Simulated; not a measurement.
# Simulated STM of Pd(111)-(√3×√3)R30°-Mn surface alloy, part 4 of 4

Wanted: filled- and empty-state images of Pd(111)-(√3×√3)R30°-Mn surface alloy.

Plane-wave DFT, LDA, built-in PAW (the session's first sound run).

So far, work function, upper face (eV): step 2 (relaxation, LDA) 5.24; step 3 (band densities for the images, LDA) 5.25; step 4 (another functional: hamiltonian.xc = "r2scan") 4.79; step 5 (another functional: hamiltonian.xc = "rpbe") 4.67.

### 6. Varying the input

This step: plane-wave DFT, LDA, built-in PAW; Tersoff-Hamann images.

A run with a changed input: it repeats the earlier run that gave the images with kpoints.mp_grid.grid from [18, 18, 1] to [4, 4, 1]; its output block differs too.

input.yaml reads:

```yaml
crystal:
  lattice:
    - [4.7642575497, 0.0, 0.0]
    - [2.3821287749, 4.1259680682, 0.0]
    - [0.0, 0.0, 24.0376776414]
  atoms:
    - { symbol: Pd, position: [0.0, 0.0, 0.3536115313] }
    - { symbol: Pd, position: [0.3333333333, 0.3333333333, 0.3536115313] }
    - { symbol: Pd, position: [0.6666666667, 0.6666666667, 0.3536115313] }
    - { symbol: Pd, position: [1.7e-09, 0.6666666667, 0.4470437081] }
    - { symbol: Pd, position: [0.3333333317, 1.7e-09, 0.4470437081] }
    - { symbol: Pd, position: [0.6666666667, 0.3333333317, 0.4470437081] }
    - { symbol: Pd, position: [-0.0023748733, 0.3357082066, 0.5384554524] }
    - { symbol: Pd, position: [0.3357082066, 0.6666666667, 0.5384554524] }
    - { symbol: Pd, position: [0.6666666667, -0.0023748733, 0.5384554524] }
    - { symbol: Pd, position: [0.0, 0.0, 0.6285845111] }
    - { symbol: Pd, position: [0.3333333333, 0.3333333333, 0.6285845111] }
    - { symbol: Mn, position: [0.6666666667, 0.6666666667, 0.6245912557], spin: 3.5 }
magnetization:
  spin_polarized: true
kpoints:
  mp_grid: { grid: [4, 4, 1] }
hamiltonian:
  xc: lda
scf:
  occupations: { method: fermi_dirac, width: 0.05 }
  convergence: { dr2_threshold: 1.0e-09 }
  n_extra_bands: 25
efield:
  axis: 3
  dipole_correction: true
  ramp_position: 0.97
  ramp_width: 0.06
output:
  band_densities: [{ e_range: [-0.5, 0] }, { e_range: [0, 0.5] }]
  write_potential: true
  write_density: true
  volumetric_format: npy
```

On the command line:

```sh
dft run input.yaml --threads 8 --pin off --max-ram 12288MiB --backend cpu --events-out ev --progress --plain --runs-dir out
```

Numbers of over 12 decimals in the logs are rounded to 6 here.

The program printed:

```text
[...]
Crystal: 12 atoms, lattice volume = 472.513 Å³
Basis set: ecut = 420 eV, 9159 PW (Γ)
Bands: 132, of which v1, the nominal top of the filled ones, is band 107 counted from 1 (106 counted from 0)
Symmetry: 6 space group operations
k-points: 4 of 16 (time reversal used)
[...]
Starting moments: Σ|m| = 3.5 μB on 1 of 12 sites
[...]
SCF iter   1: F=—  HF=-79142.628352 eV  |F-HF|=—  |Δ(HF+E_count)|=         —  Δρ=6.32e-2 (↑6.13e-2 ↓6.32e-2)  dr2=1.37e2  dr2_m=8.80e-2  M=3.619 μB ∫|m|=4.077 μB  β_m=1.00  ethr=3.10e-3  p=0.000 e·Å  D=3.09e-7 V/Å  ΔV_dip=-0.00 eV  dr2_dipole=1.17e1  V_vac-E_F(+/−)=2.90/2.90 eV  ⟨swp⟩=8.0  Hψ=4674  notcnv=0  defer=29
[...]
SCF iter  22: F=-79127.289577 eV  HF=-79127.289577 eV  |F-HF|=2.76e-10  |Δ(HF+E_count)|=  1.02e-10  Δρ=3.22e-8 (↑3.22e-8 ↓3.03e-8)  dr2=1.86e-11  dr2_m=1.88e-12  M=4.077 μB ∫|m|=5.146 μB  ethr=1.00e-12  p=0.046 e·Å  D=1.75e-2 V/Å  ΔV_dip=-0.42 eV  dr2_dipole=2.47e-12  V_vac-E_F(+/−)=5.25/5.67 eV  ⟨swp⟩=1.4  Hψ=2198  notcnv=0
SCF 1 converged in 22 iterations: F = -79127.289577 eV  dr2 = 1.86e-11
[...]
SCF converged after 22 iterations
[...]
Magnetization: 4.0767 μB (108.5384 up, 104.4616 down)
Absolute magnetization: 5.1491 μB (∫|ρ↑−ρ↓|, with the PAW one-centre terms)
[...]
Per-site moments (μB) at R_I (Å): [(-0.070163, 1.134641), (-0.070163, 1.134641), (-0.094550, 1.134641), (-0.083189, 1.116986), (-0.083189, 1.116986), (-0.083189, 1.116986), (0.093205, 1.073546), (0.093205, 1.073546), (0.093205, 1.073546), (0.065094, 1.109449), (0.065094, 1.109449), (3.834143, 1.073546)]
Free energy (F): -79127.289577 eV
[...]
Internal energy: -79127.109483 eV  (E = F + TS)
E sigma→0 (E₀):  -79127.199530 eV
Entropy (-TS):   -0.180094 eV (-15.008 meV/atom)
Fermi energy:    3.743986 eV
Dipole field:    D = 0.017497 V/Å  (p = 0.045689 e·Å, saw-weighted, corrected)
Work function:   Φ+ = 5.2501 eV   Φ− = 5.6707 eV
[...]
--- Band table (eV; the first three rows and the last of 8) ---
  k-point 0 ↑: bands = [... 103 lower, 3.4387, 3.4818, 3.4818, 3.5028, 3.5462, 3.5462, 3.6821, 3.6821, ... 21 higher]
  k-point 1 ↑: bands = [... 103 lower, 3.4358, 3.5448, 3.5641, 3.6075, 3.6900, 3.7502, 3.8173, 3.9217, ... 21 higher]
  k-point 2 ↑: bands = [... 103 lower, 3.5486, 3.5605, 3.5760, 3.5939, 3.6158, 3.6248, 3.7427, 3.8949, ... 21 higher]
  k-point 3 ↓: bands = [... 103 lower, 3.6222, 3.7723, 4.0914, 4.1848, 4.3936, 4.6508, 4.7178, 5.0138, ... 21 higher]
--- Band densities, each state counted as filled ---
  window                                       electrons  max residual (eV)  cut levels
  e_range: [-0.5, 0]                 6.312500 + 5.937500             1.9e-6           0
  e_range: [0, 0.5]                  2.312500 + 2.312500             7.5e-6           0
```

Wall time 21 s (8 threads of Arm Neoverse V1, shared host); peak memory 2.1 GiB.

| quantity | this run | earlier run | difference |
| --- | --- | --- | --- |
| work function, upper face (eV) | 5.250 | 5.253 | -0.0033 |
| work function, lower face (eV) | 5.671 | 5.669 | 0.0018 |
| dipole along the normal (e·Å) | 0.04569 | 0.04514 | 5.5e-4 |
| total moment (μB) | 4.077 | 4.242 | -0.17 |
| decay constant at -0.5 V (Å⁻¹) | 1.330 | 1.247 | 0.083 |
| corrugation at -0.5 V, setpoint from 3 Å (Å) | 0.3207 | 0.2740 | 0.047 |
| corrugation at -0.5 V, setpoint from 3 Å, polarised tip (Å) | 0.3048 | 0.2651 | 0.040 |
| decay constant at +0.5 V (Å⁻¹) | 1.135 | 1.173 | -0.038 |
| corrugation at +0.5 V, setpoint from 3 Å (Å) | 0.1667 | 0.2058 | -0.039 |

What moves beyond 0.01 in its unit (for the dipole 0.5 % and 5e-5 e·Å, for corrugations under 0.1 Å a tenth of their size): decay constant at -0.5 V (+0.0831 Å⁻¹), total moment (-0.165 μB), corrugation at -0.5 V, setpoint from 3 Å (+0.0468 Å), corrugation at -0.5 V, setpoint from 3 Å, polarised tip (+0.0396 Å) and corrugation at +0.5 V, setpoint from 3 Å (-0.0391 Å), among others.

The change shows in the results, which are not taken further.

### 7. A changed input

Another changed input: it repeats the earlier run that gave the images with scf.convergence.dr2_threshold from 1e-09 to 0.0001; its output block differs too.

Edit input.yaml of step 6 so:

```diff
@@ -21,3 +21,3 @@
 kpoints:
-  mp_grid: { grid: [4, 4, 1] }
+  mp_grid: { grid: [18, 18, 1] }
 hamiltonian:
@@ -26,3 +26,3 @@
   occupations: { method: fermi_dirac, width: 0.05 }
-  convergence: { dr2_threshold: 1.0e-09 }
+  convergence: { dr2_threshold: 0.0001 }
   n_extra_bands: 25
```

The program printed:

```text
[...]
Crystal: 12 atoms, lattice volume = 472.513 Å³
Basis set: ecut = 420 eV, 9159 PW (Γ)
Bands: 132, of which v1, the nominal top of the filled ones, is band 107 counted from 1 (106 counted from 0)
Symmetry: 6 space group operations
k-points: 37 of 324 (time reversal used)
[...]
Starting moments: Σ|m| = 3.5 μB on 1 of 12 sites
[...]
SCF iter   1: F=—  HF=-79142.639488 eV  |F-HF|=—  |Δ(HF+E_count)|=         —  Δρ=6.33e-2 (↑6.08e-2 ↓6.33e-2)  dr2=1.37e2  dr2_m=1.03e-1  M=3.772 μB ∫|m|=4.137 μB  β_m=1.00  ethr=3.10e-3  p=0.000 e·Å  D=3.09e-7 V/Å  ΔV_dip=-0.00 eV  dr2_dipole=1.19e1  V_vac-E_F(+/−)=2.91/2.91 eV  ⟨swp⟩=8.0  Hψ=42586  notcnv=0  defer=245
[...]
SCF iter  31: F=-79127.241368 eV  HF=-79127.241368 eV  |F-HF|=2.64e-8  |Δ(HF+E_count)|=   1.75e-8  Δρ=1.35e-6 (↑1.35e-6 ↓1.16e-6)  dr2=2.75e-8  dr2_m=4.49e-9  M=4.243 μB ∫|m|=5.029 μB  ethr=1.45e-10  p=0.045 e·Å  D=1.73e-2 V/Å  ΔV_dip=-0.42 eV  dr2_dipole=2.03e-9  V_vac-E_F(+/−)=5.25/5.67 eV  ⟨swp⟩=1.1  Hψ=20770  notcnv=0
SCF 1 converged in 31 iterations: F = -79127.241368 eV  dr2 = 2.75e-8
[...]
SCF converged after 31 iterations
[...]
Magnetization: 4.2430 μB (108.6215 up, 104.3785 down)
Absolute magnetization: 5.0302 μB (∫|ρ↑−ρ↓|, with the PAW one-centre terms)
[...]
Per-site moments (μB) at R_I (Å): [(-0.048766, 1.134641), (-0.048766, 1.134641), (-0.072939, 1.134641), (-0.058771, 1.116986), (-0.058771, 1.116986), (-0.058771, 1.116986), (0.087810, 1.073546), (0.087810, 1.073546), (0.087810, 1.073546), (0.080776, 1.109449), (0.080776, 1.109449), (3.843542, 1.073546)]
Free energy (F): -79127.241368 eV
[...]
Internal energy: -79127.055070 eV  (E = F + TS)
E sigma→0 (E₀):  -79127.148219 eV
Entropy (-TS):   -0.186299 eV (-15.525 meV/atom)
Fermi energy:    3.742667 eV
Dipole field:    D = 0.017246 V/Å  (p = 0.045035 e·Å, saw-weighted, corrected)
Work function:   Φ+ = 5.2539 eV   Φ− = 5.6685 eV
[...]
--- Band table (eV; the first three rows and the last of 74) ---
  k-point 0 ↑: bands = [... 103 lower, 3.4196, 3.4870, 3.4910, 3.4910, 3.5380, 3.5380, 3.6718, 3.6718, ... 21 higher]
  k-point 1 ↑: bands = [... 103 lower, 3.4054, 3.4654, 3.4935, 3.4962, 3.5723, 3.5947, 3.6057, 3.6720, ... 21 higher]
  k-point 2 ↑: bands = [... 103 lower, 3.3772, 3.4353, 3.4695, 3.5133, 3.5495, 3.6605, 3.6691, 3.7282, ... 21 higher]
  k-point 36 ↓: bands = [... 103 lower, 3.4817, 3.4957, 3.4957, 3.6139, 3.6139, 3.8279, 4.8135, 5.0694, ... 21 higher]
--- Band densities, each state counted as filled ---
  window                                       electrons  max residual (eV)  cut levels
  e_range: [-0.5, 0]                 7.179012 + 6.422840             3.7e-5           0
  e_range: [0, 0.5]                  2.456790 + 2.194444             1.1e-4           0
```

Wall time 6.1 min (8 threads); peak memory 5.7 GiB.

| quantity | this run | earlier run | difference |
| --- | --- | --- | --- |
| work function, upper face (eV) | 5.254 | 5.253 | 5.7e-4 |
| work function, lower face (eV) | 5.669 | 5.669 | -4.3e-4 |
| dipole along the normal (e·Å) | 0.04503 | 0.04514 | -1.1e-4 |
| total moment (μB) | 4.243 | 4.242 | 9.7e-4 |
| decay constant at -0.5 V (Å⁻¹) | 1.247 | 1.247 | -9.5e-6 |
| corrugation at -0.5 V, setpoint from 3 Å (Å) | 0.2740 | 0.2740 | 4.0e-6 |
| corrugation at -0.5 V, setpoint from 3 Å, polarised tip (Å) | 0.2651 | 0.2651 | 6.9e-6 |
| decay constant at +0.5 V (Å⁻¹) | 1.173 | 1.173 | 1.2e-6 |
| corrugation at +0.5 V, setpoint from 3 Å (Å) | 0.2058 | 0.2058 | 5.6e-6 |

Nothing in the table moves by 0.01 in its unit (for the dipole 0.5 % and 5e-5 e·Å). The run took 31 SCF cycles against 21.

The change did no harm here.

### 8. What came out

- work function: 5.25 eV
- filled states, sample bias -0.1 V, setpoint the mean density at 3 Å: corrugation 0.23 Å, highest over Pd
- filled states, sample bias -0.1 V, setpoint the mean density at 5 Å: corrugation 0.082 Å, highest over Pd
- filled states, sample bias -0.5 V, setpoint the mean density at 3 Å: corrugation 0.27 Å, highest over Pd
- filled states, sample bias -0.5 V, setpoint the mean density at 5 Å: corrugation 0.095 Å, highest over Pd
- filled states, sample bias -1 V, setpoint the mean density at 3 Å: corrugation 0.23 Å, highest over Pd
- filled states, sample bias -1 V, setpoint the mean density at 5 Å: corrugation 0.088 Å, highest over Pd
- empty states, sample bias +0.1 V, setpoint the mean density at 3 Å: corrugation 0.26 Å, highest over Pd
- empty states, sample bias +0.1 V, setpoint the mean density at 5 Å: corrugation 0.10 Å, highest over Pd
- empty states, sample bias +0.5 V, setpoint the mean density at 3 Å: corrugation 0.21 Å, highest over Pd
- empty states, sample bias +0.5 V, setpoint the mean density at 5 Å: corrugation 0.072 Å, highest over Pd
- empty states, sample bias +1 V, setpoint the mean density at 3 Å: corrugation 0.22 Å, highest over Pd
- empty states, sample bias +1 V, setpoint the mean density at 5 Å: corrugation 0.082 Å, highest over Pd

What this shows: The bright spots lie over Pd in the filled states and over Pd in the empty states, with corrugations from 0.072 to 0.27 Å. Between 3 and 5 Å the density falls as exp(−2κz) with κ from 1.13 to 1.28 Å⁻¹, so the current drops by a factor of 9.7 to 13 per ångström. A spin-polarised tip changes the corrugation; over all biases run the largest change is from 0.22 to 0.16 Å. Windows of 0.1 eV or less hold few states of the mesh, so their images are sensitive to sampling. The Tersoff-Hamann model takes an s-wave tip and leaves out forces between tip and sample. The in-plane cell was held at the value typed in, not relaxed. The magnetic order is the one reached from the typed start; other orders were not compared. Spin-orbit coupling is left out, which matters for the bands of elements this heavy.

[Logs are printed without paths, hosts, clocks, repeated set-up lines and the standing remarks that a program may print on its own settings, such as how far it seeks lower states.]

[Hosts, paths, dates, database ids (printed as entryN), source tags and the programs' standing remarks are cut or masked in the printed files.]
